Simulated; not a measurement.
# Electron–phonon scattering in NbAlAu in the AlB2 type, part 2 of 3

Wanted: the electron–phonon coupling λ, α²F(ω) and the phonon-limited resistivity of NbAlAu in the AlB2 type, on meshes from cheap to dear.

DFT PBE, scalar-relativistic, plane waves, PAW; PAW set soft_1.

So far. Step 2 (Rough relaxation): The largest force is now zero by symmetry and the largest stress component 0.082 GPa. Step 3 (Relaxation): The largest force is now zero by symmetry and the largest stress component 0.012 GPa. The relaxed cell has a = 4.413, c = 3.046 Å (conventional setting).

The structure was built from a prototype and need not be the compound's stable phase.

### Step 4. Tight relaxation

No force is left; the cell is relaxed once more with another smearing and tight thresholds.

The input, input.yaml:

```yaml
crystal:
  lattice:
    - [4.412653341, 3.3158e-06, 0.0]
    - [-2.2063295421, 3.8214682335, 0.0]
    - [0.0, 0.0, 3.0461195769]
  atoms:
    - { symbol: Nb, position: [0.0, 0.0, 0.0] }
    - { symbol: Al, position: [0.3333333333, 0.6666666667, 0.5] }
    - { symbol: Au, position: [0.6666666667, 0.3333333333, 0.5] }
kpoints:
  mp_grid: { grid: [9, 9, 10] }
hamiltonian:
  xc: pbe
  pseudopotentials: { kind: paw, paw: { folder: soft_1 } }
scf:
  occupations: { method: methfessel_paxton, width: 0.2 }
output:
  forces: true
  stress: true
  eigenvalues: true
relax:
  adjacent_minimum: "off"
  f_tol: 0.001
  max_steps: 60
  cell: { stress_tol: 0.01 }
```

On the command line:

```
> dft run input.yaml --threads 4 --pin off --max-ram 12288MiB --backend cpu --events-out ev --progress --plain --runs-dir out
```

Numbers of over 12 decimals in the logs are rounded to 6 here.

The log of the run:

```text
[the first part of the log is left out]
  E_vxc        = -492.181598  (∫ρ·V_xc dr)
  E_paw        = -13280.896745  (= ΣΔE_a)
  E_vpaw       = -513.534268  (= ΣTr[D̂ρ^β])
  E_aug_tail   = 0.001696  (compensation charges beyond the density's cutoff)
  E_ewald      = -3826.219727
  E_smearing   = -0.000427  (= −TS)
  E_closure    = -0.000000  (closes the sum)
  Σ components = -18241.818194   (vs F -18241.818194, Δ=0.00e0)
[...]
--- Stress (GPa, compression-positive) ---
       -0.000139       0.000000       0.000000
        0.000000      -0.000139       0.000000
        0.000000       0.000000       0.000072
  P = ⅓ Tr σ = -0.0001 GPa (-0.001 kbar)
--- Band table (eV; the first three rows and the last of 72) ---
[...]
--- Relaxed structure (4 steps of the walk, 4 accepted, 1 SCFs on fresh bases) ---
[...]
cell:  # Å, volume = 51.3654 Å³
    - [4.411031, 3.3145997996363888e-6, 0.0]
    - [-2.205518, 3.820063, 0.0]
    - [0.0, 0.0, 3.048317]
  atoms:
    - { symbol: Nb, position: [0, 0, 0.0] }
    - { symbol: Al, position: [0.333333, 0.666667, 0.500000] }
    - { symbol: Au, position: [0.666667, 0.333333, 0.500000] }
```

Elapsed: 9 s, on 4 threads of Arm Neoverse V2, shared host; peak memory 0.52 GiB; 34 s of CPU time.

Little changed from the start: no atom moved by 0.005 Å and no cell edge by 0.1 %.

Numbers from this step:

| Property | Result |
| --- | --- |
| pressure | -6.87e-5 GPa |

The largest force is now zero by symmetry and the largest stress component 1.4e-4 GPa, small enough for phonons.

### Step 5. Phonons: q 2×2×2, k 4×4×6

Couplings are defined for a stable lattice alone, so phonons come first.

The input, input.yaml:

```yaml
crystal:
  lattice:
    - [4.4110307995, 3.3146e-06, 0.0]
    - [-2.2055182703, 3.820063072, 0.0]
    - [0.0, 0.0, 3.0483167292]
  atoms:
    - { symbol: Nb, position: [0.0, 0.0, 0.0] }
    - { symbol: Al, position: [0.3333333333, 0.6666666667, 0.5] }
    - { symbol: Au, position: [0.6666666667, 0.3333333333, 0.5] }
kpoints:
  mp_grid: { grid: [4, 4, 6] }
hamiltonian:
  xc: pbe
  pseudopotentials: { kind: paw, paw: { folder: soft_1 } }
scf:
  occupations: { method: methfessel_paxton, width: 0.2 }
output:
  eigenvalues: true
phonons:
  method: dfpt
  qmesh: [2, 2, 2]
  temperatures: { t_max: 1000, t_step: 50 }
  qpath:
    path:
      - [[0.0, 0.0, 0.0], [0.5, 0.0, 0.0], [0.33333333, 0.33333333, 0.0], [0.0, 0.0, 0.0], [0.0, 0.0, 0.5], [0.5, 0.0, 0.5], [0.33333333, 0.33333333, 0.5], [0.0, 0.0, 0.5]]
      - [[0.5, 0.0, 0.5], [0.5, 0.0, 0.0]]
      - [[0.33333333, 0.33333333, 0.5], [0.33333333, 0.33333333, 0.0]]
    npoints: 10
```

The log of the run:

```text
[...]
Crystal: 3 atoms, lattice volume = 51.365 Å³
Basis set: ecut = 420 eV, 1001 PW (Γ), exchange–correlation on 60×60×48 points (8 copies of the dense FFT grid, shifted against one another)
Bands: 22, of which v1, the nominal top of the filled ones, is band 18 counted from 1 (17 counted from 0)
Symmetry: 12 space group operations
k-points: 16 of 96 (time reversal used)
[...]
SCF iter   1: F=—  HF=-18249.800520 eV  |F-HF|=—  |Δ(HF+E_count)|=         —  Δρ=2.55e-1  dr2=6.55e1  ethr=3.10e-3  ⟨swp⟩=4.1  Hψ=1323  notcnv=0
[...]
SCF iter  11: F=-18241.802946 eV  HF=-18241.802946 eV  |F-HF|=7.28e-12  |Δ(HF+E_count)|=  7.28e-12  S|Δr|=    0.00e0  Δρ=5.35e-8  dr2=1.64e-12  ethr=1.00e-12  ⟨swp⟩=6.1  Hψ=1547  notcnv=0
SCF 1 converged in 11 iterations: F = -18241.802946 eV  dr2 = 1.64e-12
[...]
phonons: the bands overlap, so this run is a metal and interpolates without the dipole-dipole term. If the crystal is really an insulator or semiconductor, its LO-TO splitting is missing
NSCF: frozen V_eff on 16 k-points
[...]
DFPT response loops at q = (0, 0, 0) (fractional): preconditioner auto → Kerker (q_TF=auto, 2.559 Å⁻¹) (partly filled bands, converged f_vac=0.000); β = 1.00, the filter's whole step (`scf.mixing.beta` (0.50) is not read by the response loops under this deck's `scf.mixing.preconditioner`; to damp them name `kerker` or `kerker_dos`, under which they read `scf.mixing.beta`, and type it under 1.00, their step now; both keys bind the ground state too); Broyden in place of MSR1
[...]
SCF converged after 11 iterations
Stability not checked: this state was not tested for a lower state beside it, because cold or Methfessel-Paxton smearing, or corrected tetrahedra, fill the levels in a way that the test cannot read (fill_not_monotonic; see scf.lower_state_search)
Free energy (F): -18241.802946 eV
[...]
Internal energy: -18241.793283 eV  (E = F + TS)
E sigma→0 (E₀):  -18241.800530 eV
Entropy (-TS):   -0.009663 eV (-3.221 meV/atom)
Fermi energy:    16.013256 eV
[...]
--- Band table (eV; the first three rows and the last of 16) ---
  k-point 0: bands = [... 14 lower, 13.8243, 13.8243, 14.2181, 17.7677, 17.7677, 17.8533, 19.8933, 19.8933]
  k-point 1: bands = [... 14 lower, 14.4121, 14.4121, 14.7881, 16.8979, 16.8979, 18.0333, 19.9860, 21.0842]
  k-point 2: bands = [... 14 lower, 14.7425, 15.3429, 15.3429, 16.2741, 16.2741, 18.7932, 19.4192, 20.6110]
  k-point 15: bands = [... 14 lower, 13.8284, 13.8890, 14.5147, 15.0228, 16.9964, 18.5546, 19.0182, 19.8060]
--- Phonons (Γ-DFPT): 6 representative perturbations + reference (Σ response iterations 18) ---
  ASR residual: 2.481e-5 → 0.000e0 eV/Å²; symmetrization residual: 9.674e-6 eV/Å²
  ASR residual per site (eV/Å²): 2.04e-5 7.31e-6 2.48e-5
  Γ frequencies (cm⁻¹): 0.00 0.00 0.00 77.65 163.06 163.06 191.21 333.66 333.66
--- Phonons (arbitrary-q DFPT): 4 irreducible q on the 2×2×2 mesh ---
  q = [0.0000, 0.0000, 0.0000] (star 1, of the zone-centre solve; hermiticity 1.79e-6, symmetrization 8.05e-8): -0.00 0.00 0.00 77.65 163.06 163.06 191.21 333.66 333.66
  q = [0.0000, 0.0000, -0.5000] (star 1, 6 solved perturbations in 168 linear systems a pass and spin channel, the states on 40 of 96 k-point pairs; hermiticity 1.27e-6, symmetrization 1.48e-7): 76.51 101.03 101.03 153.07 176.57 176.57 190.96 332.41 332.41
[...]
sum rule: each row above includes the acoustic sum rule's correction from the zone centre's row sums; it moved no ω² by more than (0.27 cm⁻¹)²
  mesh force constants: q→R imaginary residual 1.67e-17; ASR residual 2.481e-5 → 0.000e0 eV/Å²; symmetrization residual 1.243e-14 eV/Å²
  interpolated dispersion: 93 rows × 9 modes
  density of states and harmonic sums: on the 16×16×20 q-mesh, interpolated from the force constants of a 2×2×2 supercell (no non-analytic term)
  largest difference from the sums on the solved wave vectors: F 8.86e-2 eV, S 1.21e-4 and C_V 3.23e-5 eV/K
  zero-point energy: 0.094423 eV/cell   skipped modes (ω ≤ 0): 3   left out of the sums: 6.51e-5 of the cell's modes: C_V's classical limit lies that fraction below 3 k_B per atom; for a crystal, a wire or a layer, F and S can be off by more, and a phonons.interpolated_qmesh denser along its periods is the remedy for the sampling
```

It took 27 s on 4 threads; peak memory 0.57 GiB.

Numbers from this step:

| Property | Result |
| --- | --- |
| zero point energy | 0.09442 eV/cell |
| share of imaginary modes in the plain interpolation between solved wavevectors | 0 |
| highest frequency, solved or plainly interpolated | 338.3 cm⁻¹ |
| Debye temperature (second moment) | 362 K |

Solved on the 2×2×2 mesh alone; all other wavevectors are interpolated. The phonon branches at the labelled points (cm⁻¹):

| point | branch 1 | branch 2 | branch 3 | branch 4 | branch 5 | branch 6 | branch 7 | branch 8 | branch 9 |
| --- | --- | --- | --- | --- | --- | --- | --- | --- | --- |
| Γ | 0 | 0 | 0 | 78 | 163 | 163 | 191 | 334 | 334 |
| halfway | 46 | 49 | 93 | 96 | 146 | 150 | 182 | 330 | 334 |
| M | 66 | 72 | 106 | 120 | 133 | 150 | 169 | 325 | 334 |
| halfway | 69 | 73 | 99 | 122 | 124 | 163 | 167 | 326 | 333 |
| K | 71 | 76 | 89 | 120 | 124 | 165 | 171 | 326 | 331 |
| halfway | 50 | 54 | 101 | 101 | 140 | 151 | 180 | 330 | 334 |
| Γ | 0 | 0 | 0 | 78 | 163 | 163 | 191 | 334 | 334 |
| halfway | 66 | 73 | 73 | 111 | 169 | 169 | 194 | 333 | 333 |
| A | 76 | 101 | 101 | 153 | 177 | 177 | 191 | 332 | 332 |
| halfway | 74 | 88 | 95 | 141 | 154 | 175 | 220 | 330 | 333 |
| L | 62 | 85 | 89 | 127 | 147 | 174 | 233 | 329 | 333 |
| halfway | 63 | 72 | 106 | 122 | 141 | 176 | 234 | 325 | 337 |
| H | 63 | 66 | 118 | 120 | 131 | 178 | 235 | 323 | 338 |
| halfway | 73 | 82 | 98 | 135 | 152 | 176 | 224 | 329 | 334 |
| A | 76 | 101 | 101 | 153 | 177 | 177 | 191 | 332 | 332 |
| jump to L | 62 | 85 | 89 | 127 | 147 | 174 | 233 | 329 | 333 |
| halfway | 62 | 82 | 98 | 116 | 148 | 154 | 208 | 327 | 334 |
| M | 66 | 72 | 106 | 120 | 133 | 150 | 169 | 325 | 334 |
| jump to H | 63 | 66 | 118 | 120 | 131 | 178 | 235 | 323 | 338 |
| halfway | 64 | 72 | 94 | 128 | 143 | 152 | 212 | 325 | 335 |
| K | 71 | 76 | 89 | 120 | 124 | 165 | 171 | 326 | 331 |

The phonon branches as a text plot (rows in cm⁻¹):

```
    331 |********************************************************
    317 |                                 **              **
    303 |
    289 |
    275 |
    261 |
    247 |
    233 |                            *********    **      **
    218 |                          **         **    *       **
    204 |                         *             *    **
    190 |***          ************               *            **
    176 |   ***   ****        **********************   ** *     *
    162 |**    ******  *******    *             *   *    * **  **
    148 |  *****     ***       **********    *************   **
    134 |    ***    **               *** ******        *********
    120 |     *******         *         *****     *********   ***
    106 |   *****   **      **  ***     **  **  **    **** *
     92 |  *     ***  **   *   *  ******      *** ****      *****
     78 |***   *****    ***  ********  **    *****  ******   ****
     63 |    *****  ** *    ***      *********    ***************
     49 |   *         * *  *
     35 | **          **
     21 |**             * *
      7 |*               *
         Γ     M  K      Γ       A     L  H     A|L     M|H     K
```

Lowest modes at the softest wavevector of the mesh. The modes at q = (0.500, 0.000, 0.500) (shares of kinetic energy by element, %):

| mode | frequency (cm⁻¹) | Nb % | Al % | Au % |
| --- | --- | --- | --- | --- |
| 1 | 62.0 | 15 | 2 | 83 |
| 2 | 85.2 | 38 | 0 | 62 |
| 3 | 88.6 | 0 | 7 | 93 |
| 4 | 127.1 | 49 | 36 | 15 |
| 5 | 146.7 | 60 | 4 | 36 |
| 6 | 174.0 | 100 | 0 | 0 |

Displacements in mode 1 (62.0 cm⁻¹), the largest set to 1, in the home cell:
```
Nb1 -0.53 -0.31  0.00
Al2  0.00  0.00 -0.40
Au3  0.00  0.00 -1.00
```

Displacements in mode 6 (174.0 cm⁻¹), the largest set to 1, in the home cell:
```
Nb1 -0.58  1.00  0.00
Al2  0.00  0.00  0.00
Au3  0.00  0.00  0.00
```

Among the solved wavevectors the lowest mode, translations apart, is 62 cm⁻¹, so these are real on this k mesh.

### Step 6. Resistivity: q 2×2×2, k 4×4×6, scattering 8×8×8

A first run on coarse meshes.

Edit input.yaml of step 5 so:

```diff
@@ -28 +28,6 @@
     npoints: 10
+  electrical_resistivity:
+    mesh: [8, 8, 8]
+    temperatures: [20.0, 50.0, 77.0, 100.0, 150.0, 200.0, 300.0, 400.0, 600.0, 800.0]
+  superconductivity: { mesh: [8, 8, 8], eliashberg_equations: false }
+  electron_occupations: "off"
```

The log of the run:

```text
[...]
Crystal: 3 atoms, lattice volume = 51.365 Å³
Basis set: ecut = 420 eV, 1001 PW (Γ), exchange–correlation on 60×60×48 points (8 copies of the dense FFT grid, shifted against one another)
Bands: 22, of which v1, the nominal top of the filled ones, is band 18 counted from 1 (17 counted from 0)
Symmetry: 12 space group operations
k-points: 16 of 96 (time reversal used)
[...]
SCF iter   1: F=—  HF=-18249.800520 eV  |F-HF|=—  |Δ(HF+E_count)|=         —  Δρ=2.55e-1  dr2=6.55e1  ethr=3.10e-3  ⟨swp⟩=4.1  Hψ=1323  notcnv=0
[...]
SCF iter  11: F=-18241.802946 eV  HF=-18241.802946 eV  |F-HF|=7.28e-12  |Δ(HF+E_count)|=  7.28e-12  S|Δr|=    0.00e0  Δρ=5.35e-8  dr2=1.64e-12  ethr=1.00e-12  ⟨swp⟩=6.1  Hψ=1547  notcnv=0
SCF 1 converged in 11 iterations: F = -18241.802946 eV  dr2 = 1.64e-12
[...]
SCF iter   1: F=—  HF=-18249.800520 eV  |F-HF|=—  |Δ(HF+E_count)|=         —  Δρ=2.55e-1  dr2=6.55e1  ethr=3.10e-3  ⟨swp⟩=4.1  Hψ=1323  notcnv=0
[...]
SCF iter  11: F=-18241.802946 eV  HF=-18241.802946 eV  |F-HF|=7.28e-12  |Δ(HF+E_count)|=  7.28e-12  S|Δr|=    0.00e0  Δρ=5.34e-8  dr2=1.62e-12  ethr=1.00e-12  ⟨swp⟩=3.0  Hψ=787  notcnv=0
SCF 2 converged in 11 iterations: F = -18241.802946 eV  dr2 = 1.62e-12
[...]
SCF converged after 11 iterations
[...]
Free energy (F): -18241.802946 eV
[...]
Internal energy: -18241.793283 eV  (E = F + TS)
E sigma→0 (E₀):  -18241.800530 eV
Entropy (-TS):   -0.009663 eV (-3.221 meV/atom)
Fermi energy:    16.013256 eV
[...]
--- Band table (eV; the first three rows and the last of 16) ---
  k-point 0: bands = [... 14 lower, 13.8243, 13.8243, 14.2181, 17.7677, 17.7677, 17.8533, 19.8933, 19.8933]
  k-point 1: bands = [... 14 lower, 14.4121, 14.4121, 14.7881, 16.8979, 16.8979, 18.0333, 19.9860, 21.0842]
  k-point 2: bands = [... 14 lower, 14.7425, 15.3429, 15.3429, 16.2741, 16.2741, 18.7932, 19.4192, 20.6110]
  k-point 15: bands = [... 14 lower, 13.8284, 13.8890, 14.5147, 15.0228, 16.9964, 18.5546, 19.0182, 19.8060]
[...]
ASR residual: 5.072e-5 → 0.000e0 eV/Å²; symmetrization residual: 1.171e-6 eV/Å²
  ASR residual per site (eV/Å²): 1.42e-5 3.31e-6 5.07e-5
  Γ frequencies (cm⁻¹): 0.00 0.00 0.00 77.65 163.06 163.06 191.21 333.66 333.66
--- Phonons (arbitrary-q DFPT): 4 irreducible q on the 2×2×2 mesh ---
[...]
interpolated dispersion: 93 rows × 9 modes
[...]
--- Electrical resistivity: potentials and phonons of a 2×2×2 supercell ---
  scattering by harmonic phonons alone, with no dipole-dipole term; scattering by other electrons, impurities, surfaces and spin disorder is left out, and so is spin–orbit coupling
  the resistivity is that of a variational response, whose dependence on the energy is improved iteratively
  at the Fermi level of each mesh (of a tensor a third of its trace):
           mesh   spin    states/(eV spin)  plasma energy (eV)         λ      λ_tr    ħω_log (meV)
          8×8×8                     1.0176              3.2628    0.4892    0.4982          13.085
          4×4×4                     0.8976              2.5645    0.4529    0.4709          13.525
  resistivity on the deck's mesh, µΩ·cm:
     T (K)       trace/3  mesh converged            xx            yy            zz    lowest order   relaxation time
     20.00     1.8041e-1              no     1.7956e-1     1.7956e-1     1.8213e-1       3.3090e-1         1.8997e-1
     50.00      3.9297e0              no      3.8866e0      3.8866e0      4.0159e0        4.6315e0          3.8277e0
     77.00      9.4359e0              no      9.5376e0      9.5376e0      9.2324e0        1.0162e1          9.1877e0
    100.00      1.4377e1              no      1.4681e1      1.4681e1      1.3767e1        1.5069e1          1.4031e1
    150.00      2.4998e1              no      2.5834e1      2.5834e1      2.3327e1        2.5706e1          2.4464e1
    200.00      3.5360e1              no      3.6778e1      3.6779e1      3.2523e1        3.6178e1          3.4635e1
    300.00      5.5618e1              no      5.8347e1      5.8347e1      5.0161e1        5.6791e1          5.4503e1
    400.00      7.5609e1              no      7.9914e1      7.9914e1      6.6999e1        7.7230e1          7.4101e1
    600.00      1.1510e2              no      1.2354e2      1.2354e2      9.8214e1        1.1787e2          1.1284e2
    800.00      1.5382e2              no      1.6773e2      1.6773e2      1.2600e2        1.5829e2          1.5081e2
  mean free path at 20 K (of a tensor a third of its trace): 1325 nm by what each carries, 887 by the Fermi surface alone
  Hall coefficient in a weak field at 20 K (a third of the trace): -1.599e-10 m³/C (how far it moves between the two finest meshes is not known); by each state's relaxation time: -1.532e-10 m³/C; by a constant relaxation time: -1.136e-10 m³/C
[...]
the resistivity times a path that all electrons share, by the Fermi surface of the deck's mesh alone (a third of the trace): 1.601e-15 Ω·m²
  not converged in the mesh (λ; λ_tr; the resistivity at 20 K by 114.63 %; the resistivity at 50 K by 138.71 %; the resistivity at 77 K by 153.73 %; the resistivity at 100 K by 162.45 %; the resistivity at 150 K by 172.71 %; the resistivity at 200 K by 177.14 %; the resistivity at 300 K by 178.87 %; the resistivity at 400 K by 177.20 %; the resistivity at 600 K by 173.04 %; the resistivity at 800 K by 169.88 %): betw [...]
  vibrations of 8 cells: unjudged by the run; compare a larger repeat
  the changes of the potential over all sites missed a rigid shift's by 0.00 % (the site terms' by 0.01 %)
  between the force constants' wavevectors the phonons are obtained by Fourier interpolation alone: phonons.electron_occupations is off
--- Superconductivity: potentials and phonons of a 2×2×2 supercell ---
  pairing by harmonic phonons, in the closed forms alone; spin fluctuations are left out, and so is spin–orbit coupling
           mesh         λ    ħω_log (meV)  μ* declared at (meV)
          8×8×8    0.4892          13.085               16.616
          4×4×4    0.4529          13.525               16.955
  λ by the species' shares of the modes' patterns: Nb 0.1864, Al 0.0736, Au 0.2292
  transition temperature on the deck's mesh (K), isotropic and anisotropic, restricted to the Fermi surface (FSR) and over the full bandwidth (FBW), and the last with the density of states resolved in a narrower window:
        μ*   McMillan   Allen–Dynes      iso. FSR      iso. FBW    aniso. FSR    aniso. FBW  narrow window
      0.08      2.264         2.320             -             -             -             -              -
      0.10      1.690         1.728             -             -             -             -              -
      0.12      1.206         1.230             -             -             -             -              -
      0.13      0.997         1.017             -             -             -             -              -
      0.14      0.812         0.827             -             -             -             -              -
      0.16      0.508         0.517             -             -             -             -              -
      0.20      0.144         0.146             -             -             -             -              -
  not judged without the Eliashberg equations: between neighbouring meshes, the two finest first, λ moves by 7.43 %
  vibrations of 8 cells: unjudged by the run; compare a larger repeat
[...]
```

Elapsed: 47 s, on 4 threads; peak memory 0.76 GiB.

Numbers from this step:

```yaml
resistivity_at_300_k: 55.62 μΩ cm, mean of the axes
coupling_constant_lambda: 0.4892
density_of_states_at_the_fermi_level: 1.018 states/eV a spin and cell
log_mean_phonon_energy_omega_log: 13.09 meV
transport_coupling_constant_lambda_tr: 0.4678, 0.4678, 0.5592 (xx, yy, zz)
drude_plasma_energy: 3.106, 3.106, 3.556 eV (xx, yy, zz)
resistivity_times_mean_free_path: 16.24, 16.24, 15.54 × 10⁻¹⁶ Ω m² (xx, yy, zz)
second_moment_phonon_energy_omega: 16.62 meV
```

The Eliashberg function α²F has structure finer than the step of the table below, so its rows give means over 2 meV, whole bins alone (the curve runs from 0.164 to 41.7 meV). Peaks (meV: height): α²F 7.7: 0.356, 9.0: 0.341, 15.2: 0.429, 18.2: 0.365, 21.4: 0.264, 40.4: 0.492, 41.4: 0.486; α²F tr 7.7: 0.495, 9.0: 0.327, 15.2: 0.543, 18.2: 0.378, 21.4: 0.238, 40.4: 0.381, 41.4: 0.494.

The Eliashberg function α²F by phonon energy; means over each step:

| phonon energy (meV) | α²F | α²F tr |
| --- | --- | --- |
| 2 | 2.2e-4 | 8.2e-5 |
| 4 | 0.00431 | 0.00256 |
| 6 | 0.0195 | 0.0176 |
| 8 | 0.223 | 0.260 |
| 10 | 0.194 | 0.177 |
| 12 | 0.128 | 0.130 |
| 14 | 0.0935 | 0.114 |
| 16 | 0.249 | 0.258 |
| 18 | 0.270 | 0.271 |
| 20 | 0.166 | 0.140 |
| 22 | 0.108 | 0.0955 |
| 24 | 0.0246 | 0.0280 |
| 26 | 0.0295 | 0.0319 |
| 28 | 0.0320 | 0.0374 |
| 30 | 0.00101 | 0.00136 |
| 32 | 0 | 0 |
| 34 | 0 | 0 |
| 36 | 0 | 0 |
| 38 | 0 | 0 |
| 40 | 0.140 | 0.119 |

By its own test the run is not converged in the mesh. λ = 0.489 and 55.6 μΩ cm at 300 K. The run's own test puts 179 % between its two finest meshes on the component of the resistivity at 300 K that moves most, so it is not converged.

(Part 2 of 3 ends here.)

[Logs are printed without paths, hosts, clocks, repeated set-up lines and the standing remarks that a program may print on its own settings, such as how far it seeks lower states.]

[Hosts, paths, dates, database ids (printed as entryN), source tags and the programs' standing remarks are cut or masked in the printed files.]
